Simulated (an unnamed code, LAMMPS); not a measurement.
# A frame of liquid Si from 1770 K, run at 300 K (115 atoms): a short ab initio trajectory, part 2 of 2

How do the atoms of a frame of liquid Si from 1770 K, run at 300 K (115 atoms) move, and what local order do they keep?

unnamed code; Kohn-Sham DFT, PBE, PAW (set soft_2), plane waves.

The cell: 115 Si. The starting topology of bonds comes from the classical model. The cell was made at 1770 K but the dynamics is set to 300 K: the trajectory isn't one at 1770 K. Only the Γ point is sampled, in a cell whose shortest periodic width is 13 Å.

So far, density (g/cm³): step 5 (local order late in the run) 2.57.

### Step 6. Single point at the last frame

The last frame is solved once more, with the analyses that the dynamics left out.

Input file input.yaml:

```yaml
crystal:
  lattice:
    - [12.779, 0.0, 0.0]
    - [0.0, 12.779, 0.0]
    - [0.0, 0.0, 12.779]
  atoms:
    - { symbol: Si, position: [0.49022, 0.48787, 0.53763] }
    - { symbol: Si, position: [0.31188, 0.68392, 0.11144] }
    - { symbol: Si, position: [0.34205, 0.86763, 0.32637] }
    - { symbol: Si, position: [0.11963, 0.3647, 0.6109] }
    - { symbol: Si, position: [0.7706, 0.41013, 0.53275] }
    - { symbol: Si, position: [0.64233, 0.51956, 0.28041] }
    - { symbol: Si, position: [0.09173, 0.75035, 0.70152] }
    - { symbol: Si, position: [0.31855, 0.3869, 0.81273] }
    - { symbol: Si, position: [0.01558, 0.9946, 0.20117] }
    - { symbol: Si, position: [0.11225, 0.69842, 0.32695] }
    - { symbol: Si, position: [0.34765, 0.24115, 0.6974] }
    - { symbol: Si, position: [0.79186, 0.91623, 0.0394] }
    - { symbol: Si, position: [0.53461, 0.23123, 0.71904] }
    - { symbol: Si, position: [0.30575, 0.26743, 0.4269] }
    - { symbol: Si, position: [0.49404, 0.36809, 0.86405] }
    - { symbol: Si, position: [0.58046, 0.93758, 0.38422] }
    - { symbol: Si, position: [0.79485, 0.57335, 0.60327] }
    - { symbol: Si, position: [0.18577, 0.79731, 0.89983] }
    - { symbol: Si, position: [0.46345, 0.63728, 0.8295] }
    - { symbol: Si, position: [0.22717, 0.62322, 0.83425] }
    - { symbol: Si, position: [0.92135, 0.6183, 0.89963] }
    - { symbol: Si, position: [0.1774, 0.53943, 0.37415] }
    - { symbol: Si, position: [0.43577, 0.16086, 0.87102] }
    - { symbol: Si, position: [0.78963, 0.63243, 0.21246] }
    - { symbol: Si, position: [0.22079, 0.44935, 0.21511] }
    - { symbol: Si, position: [0.03044, 0.57904, 0.75316] }
    - { symbol: Si, position: [0.19263, 0.18465, 0.60848] }
    - { symbol: Si, position: [0.69725, 0.70545, 0.51937] }
    - { symbol: Si, position: [0.64931, 0.83396, 0.22877] }
    - { symbol: Si, position: [0.93275, 0.10742, 0.60054] }
    - { symbol: Si, position: [0.64362, 0.76358, 0.80753] }
    - { symbol: Si, position: [0.8592, 0.13846, 0.93974] }
    - { symbol: Si, position: [0.24638, 0.99637, 0.56103] }
    - { symbol: Si, position: [0.7328, 0.44214, 0.0075] }
    - { symbol: Si, position: [0.8362, 0.82606, 0.47618] }
    - { symbol: Si, position: [0.65021, 0.02199, 0.54548] }
    - { symbol: Si, position: [0.27695, 0.3877, 0.03225] }
    - { symbol: Si, position: [0.9013, 0.25465, 0.80859] }
    - { symbol: Si, position: [0.01137, 0.90288, 0.7683] }
    - { symbol: Si, position: [0.72733, 0.74267, 0.06574] }
    - { symbol: Si, position: [0.59652, 0.33987, 0.5744] }
    - { symbol: Si, position: [0.58165, 0.04533, 0.95642] }
    - { symbol: Si, position: [0.40835, 0.9623, 0.47615] }
    - { symbol: Si, position: [0.5853, 0.1042, 0.29681] }
    - { symbol: Si, position: [0.54805, 0.4973, 0.7253] }
    - { symbol: Si, position: [0.74936, 0.02752, 0.84574] }
    - { symbol: Si, position: [0.03736, 0.58918, 0.04169] }
    - { symbol: Si, position: [0.99818, 0.29696, 0.34378] }
    - { symbol: Si, position: [0.24092, 0.97661, 0.1233] }
    - { symbol: Si, position: [0.03535, 0.44688, 0.46693] }
    - { symbol: Si, position: [0.42434, 0.66136, 0.55766] }
    - { symbol: Si, position: [0.36949, 0.58224, 0.25182] }
    - { symbol: Si, position: [0.03418, 0.8929, 0.9613] }
    - { symbol: Si, position: [0.39199, 0.36776, 0.29825] }
    - { symbol: Si, position: [0.17731, 0.25794, 0.2792] }
    - { symbol: Si, position: [0.22285, 0.93922, 0.74991] }
    - { symbol: Si, position: [0.62416, 0.685, 0.34945] }
    - { symbol: Si, position: [0.8183, 0.14237, 0.12252] }
    - { symbol: Si, position: [0.65442, 0.28039, 0.94292] }
    - { symbol: Si, position: [0.1669, 0.85768, 0.47] }
    - { symbol: Si, position: [0.0797, 0.07471, 0.71425] }
    - { symbol: Si, position: [0.11919, 0.41698, 0.78649] }
    - { symbol: Si, position: [0.42762, 0.05645, 0.08823] }
    - { symbol: Si, position: [0.87771, 0.28333, 0.62895] }
    - { symbol: Si, position: [0.5681, 0.74582, 0.63971] }
    - { symbol: Si, position: [0.09758, 0.30613, 0.93006] }
    - { symbol: Si, position: [0.72826, 0.20339, 0.36346] }
    - { symbol: Si, position: [0.80673, 0.90429, 0.3085] }
    - { symbol: Si, position: [0.12609, 0.00283, 0.35916] }
    - { symbol: Si, position: [0.21169, 0.56226, 0.00951] }
    - { symbol: Si, position: [0.56157, 0.84013, 0.9627] }
    - { symbol: Si, position: [0.80915, 0.97075, 0.60472] }
    - { symbol: Si, position: [0.57425, 0.37668, 0.36597] }
    - { symbol: Si, position: [0.64253, 0.04099, 0.12768] }
    - { symbol: Si, position: [0.51306, 0.72519, 0.09584] }
    - { symbol: Si, position: [0.96696, 0.25895, 0.15182] }
    - { symbol: Si, position: [0.24964, 0.75596, 0.60797] }
    - { symbol: Si, position: [0.92398, 0.84257, 0.16412] }
    [... 31 atom lines left out ...]
    - { symbol: Si, position: [0.98524, 0.66907, 0.19611] }
    - { symbol: Si, position: [0.3431, 0.54624, 0.71097] }
    - { symbol: Si, position: [0.48014, 0.8961, 0.18628] }
    - { symbol: Si, position: [0.24677, 0.19344, 0.96877] }
    - { symbol: Si, position: [0.35542, 0.80074, 0.76676] }
    - { symbol: Si, position: [0.71345, 0.31082, 0.76087] }
kpoints:
  mp_grid: { grid: [1, 1, 1] }
hamiltonian:
  xc: pbe
scf:
  occupations: { method: fermi_dirac, width: 0.025 }
output:
  forces: true
  stress: true
  populations: intrinsic
  dos:
    method: { smearing: { sigma: 0.15 } }
    de: 0.1
    projected: { site_lists: { Si: [Si] } }
  eigenvalues: true
  write_density: true
  write_potential: true
  volumetric_format: npy
```

Run with:

```
$ dft run input.yaml --threads 4 --pin off --max-ram 8192MiB --backend cpu --events-out ev --progress --plain --runs-dir out
```

Elapsed: 35 s, on 4 threads of Arm Neoverse V1, shared host; peak memory 2.3 GiB.

Read from the output:

| Property | Result |
| --- | --- |
| free energy | -73072.1067 eV |
| free energy per atom | -635.4096 eV/atom |
| SCF cycles | 9 |
| pressure | -1.105 GPa |
| r.m.s. force component | 0.4502 eV/Å |
| longest force | 1.779 eV/Å |
| Fermi energy | 7.539 eV |
| levels partly filled by over 2 per cent | 2 |

Neighbours are counted within 2.98 Å (Si-Si), the cutoffs taken from the dynamics.

Length of the force by element and coordination:

| element | coordination | atoms | mean length of the force (eV/Å) | spread | least | most |
| --- | --- | --- | --- | --- | --- | --- |
| Si | all | 115 | 0.713 | 0.315 | 0.0998 | 1.78 |
| Si | 4 | 25 | 0.839 | 0.339 | 0.316 | 1.78 |
| Si | 5 | 48 | 0.704 | 0.310 | 0.0998 | 1.54 |
| Si | 6 | 26 | 0.607 | 0.312 | 0.194 | 1.47 |
| Si | 7 | 14 | 0.721 | 0.219 | 0.442 | 1.14 |
| Si | 8 | 2 | 0.698 | 0.152 | 0.547 | 0.850 |

Intrinsic-atomic-orbital charges by element and coordination:

```csv
element,coordination,atoms,mean charge (e),spread,least,most
Si,all,115,0,0.0326,-0.0936,0.0871
Si,4,25,-7.0e-4,0.0291,-0.0936,0.0455
Si,5,48,-0.0082,0.0326,-0.0776,0.0671
Si,6,26,0.0147,0.0346,-0.06,0.0871
Si,7,14,0.0012,0.0264,-0.0475,0.0477
Si,8,2,0.0056,0.0111,-0.0056,0.0167
```

Density of states as counts of states in windows of 0.5 eV (from the Fermi level), total and the larger projections:

```
from (eV)  to (eV)  total  Si p  Si s
      -10     -9.5   10.9   4.2   6.6
     -9.5       -9   19.6   7.8  11.8
       -9     -8.5   19.4   8.3  11.0
     -8.5       -8   19.6   8.7  10.8
       -8     -7.5   16.2   7.9   8.2
     -7.5       -7   10.2   5.3   4.9
       -7     -6.5   11.6   6.1   5.4
     -6.5       -6   15.6   8.2   7.3
       -6     -5.5   17.0   9.8   7.0
     -5.5       -5   19.1  12.1   6.9
       -5     -4.5   21.4  16.1   5.1
     -4.5       -4   26.6  21.6   4.7
       -4     -3.5   24.1  20.2   3.6
     -3.5       -3   27.2  23.2   3.6
       -3     -2.5   24.5  21.0   3.1
     -2.5       -2   27.0  23.0   3.4
       -2     -1.5   28.1  23.4   4.0
     -1.5       -1   28.0  22.9   4.2
       -1     -0.5   21.1  17.0   3.2
     -0.5        0   18.7  14.3   3.3
        0      0.5   18.2  13.4   3.4
      0.5        1   21.6  15.5   4.2
        1      1.5   25.6  18.2   4.8
      1.5        2   28.0  19.4   5.0
        2      2.5   32.1  21.8   5.5
      2.5        3   33.9  22.3   5.6
```

Between -14 and -10 eV lie 54 more states.

The levels nearest the highest filled one (over half full), pooled over k-points and spins:

| level less the highest filled one (eV) | occupation |
| --- | --- |
| -0.264 | 2 |
| -0.225 | 2 |
| -0.181 | 2 |
| -0.135 | 2.00 |
| -0.06 | 1.98 |
| 0 | 1.81 |
| 0.112 | 0.2 |
| 0.199 | 0.007 |
| 0.254 | 0.001 |
| 0.287 | 0 |
| 0.326 | 0 |
| 0.375 | 0 |

Valence density in the ab plane at fractional z = 0.561, with atoms of Si within 0.2 Å of it. It is the smooth field of the valence electrons, not physical close to the nuclei.

Ten even steps from '0' (0.02 e/Å³) to '9' (0.56 e/Å³), each cell a mean:
```
000012564357545666545665688865653100
000012566544334688644333334567752100
000112454321112345432110011356642100
112223455421000112222110001234432111
333323577653110011222222222233322222
554322467665322223334566654432211224
553211345665555566555689755532101134
642111234444564247643356667742112346
653112343322454246421123469975445666
453235565421245787421001246866788721
664356324532123678642100124666777654
643356435642223564454200124898643346
444456666655556763465311136898521123
346776545665578776787543466556521012
357876544652156533577667787456632111
235655533455554211364237766667753211
112455432234532101245467654445655321
001234443222211000124578875544554421
000135665421100000001246744664444431
110135566421000000000135522554335543
321124566421000000000136876532245666
421012456431000000001357875322355556
210002466654211000013554576434466554
000002453256532222234642489865664321
```
Columns run along a (12.8 Å), rows up along b (12.8 Å). Atoms in or near the plane, at fractional coordinates: Si at (0.25, 0.00), Si at (0.65, 0.02), Si at (0.60, 0.34), Si at (0.42, 0.66), Si at (0.97, 0.59), Si at (0.33, 0.39), Si at (0.19, 0.54), Si at (0.71, 0.19).

Electrostatic potential energy in the ab plane at fractional z = 0.561, with atoms of Si within 0.2 Å of it. With pseudopotentials it is smooth inside the atoms' cores, unlike the true potential.

Ten even steps from '0' (-47 eV) to '9' (11 eV), each cell a mean:
```
999999740027898888888854478732479999
999999986678998888788998999865689999
999999999999999998889999999988899999
999999889999999999999999999998899999
889999887678999999999999999998899998
788999863358999999988888777899999998
889999975568886568888886324799999998
899999998899850004899987435799999988
579999999999851005899998878878898632
058987445899987668999999998533687300
378983001689999876789999998533688521
889984102689999741148999999877899887
999998777888888730037999998667899999
988888899852147875578889984114799999
998645799720016899875347874114799999
998545799853258999861003788778889999
999878899998889999973125899998877899
999999889999999999998778877888877899
999997656899999999999997300379988999
999986335899999999999997200279998888
899998667899999999999998644689985346
899999988999999999999987788999974125
999999875568999999999731258998887668
999999730016899999998610047865689999
```
Columns run along a (12.8 Å; values clipped at the 3rd and 97th percentile), rows up along b (12.8 Å). Atoms in or near the plane, at fractional coordinates: Si at (0.25, 0.00), Si at (0.65, 0.02), Si at (0.60, 0.34), Si at (0.42, 0.66), Si at (0.97, 0.59), Si at (0.33, 0.39), Si at (0.19, 0.54), Si at (0.71, 0.19).

Intrinsic-atomic-orbital charges run from -0.09 to +0.09 e. Within 0.4 eV of the Fermi level the largest share is Si p (80 % of the projected weight).

The surroundings of Si93, picked at random, nearest first, numbered as they follow in the input and with coordinates relative to it.

```
 atom      x      y      z  distance (Å)  bonds  intrinsic-atomic-orbital charge (e)     Fx     Fy  Fz (eV/Å)
 Si93   0.00   0.00   0.00          0.00      7                                 0.05   0.48  -0.01      -0.14
 Si69  -1.91  -1.06   0.92          2.37      4                                 0.00  -0.35   0.43      -0.10
Si102   1.94   0.52   1.40          2.45      4                                -0.02  -0.45   0.62      -0.29
 Si55  -1.25   2.20  -0.10          2.53      6                                 0.05   0.07   0.33      -0.48
 Si49  -0.44  -1.40  -2.10          2.56      6                                 0.02  -0.09   0.18       0.23
 Si90   0.63   1.66  -2.00          2.68      6                                 0.01   0.93   0.49       1.02
 Si14   0.39   2.32   1.78          2.95      6                                -0.02  -0.02  -0.39       0.38
  Si3   0.85  -2.79   0.50          2.96      6                                -0.02   0.73  -0.51       0.01
 Si89  -2.22   0.72  -2.10          3.14      6                                -0.06   0.57  -0.54       0.02
 Si63   1.94  -0.38  -2.54          3.22      6                                -0.02   0.22  -0.72      -0.07
 Si43   1.70  -1.58   2.41          3.35      5                                -0.02   0.01  -0.07       0.07
  Si9  -3.32  -1.17  -1.10          3.69      4                                 0.04   0.82   0.42       0.37
 Si33  -0.37  -1.15   3.50          3.70      4                                -0.01  -0.35   1.04       0.83
```

The column of bonds counts only the pairs Si-Si within 2.98 Å; other neighbours, such as metal atoms beside each other in a compound, aren't counted, and periodic images can show an atom twice.

### Step 7. What came out

```json
{
  "mean temperature, second half": "437.3 K",
  "temperature swing, second half": "44.22 K",
  "free energy per atom": "-635.4096 eV/atom",
  "pressure": "-1.105 GPa",
  "r.m.s. force component": "0.4502 eV/Å",
  "wall time of the 3 DFT runs": "28 min"
}
```

In words: Over the second half of 252 fs the temperature averages 437 K, falling from about 484 to 407 K (means over the first and last quarter of that half). The mean temperature of 437 K lies well off the 300 K of the input, so the thermostat hasn't yet brought the run to equilibrium. The count of bonds goes from 325 in the first frame to 305 in the last, by one set of cutoffs: 66 pairs passed out of them and 46 came within. The run spans 0.25 ps, too short for its means to be equilibrium values. By these cutoffs 42 % of Si atoms have 5 bonded neighbours. 2 levels are partly filled, by over 2 % (at Γ alone): no clear gap opens at this level.

Caveats: The network of bonds at the start is that of the classical potential that made the cell; in DFT 66 of its 325 bonded pairs passed out of the cutoffs and 46 came within them. The pressure of a single frame lacks the kinetic term, about 0.33 GPa here.

[Logs are printed without paths, hosts, clocks, repeated set-up lines and the standing remarks that a program may print on its own settings, such as how far it seeks lower states.]

[Hosts, paths, dates, database ids (printed as entryN), source tags and the programs' standing remarks are cut or masked in the printed files.]
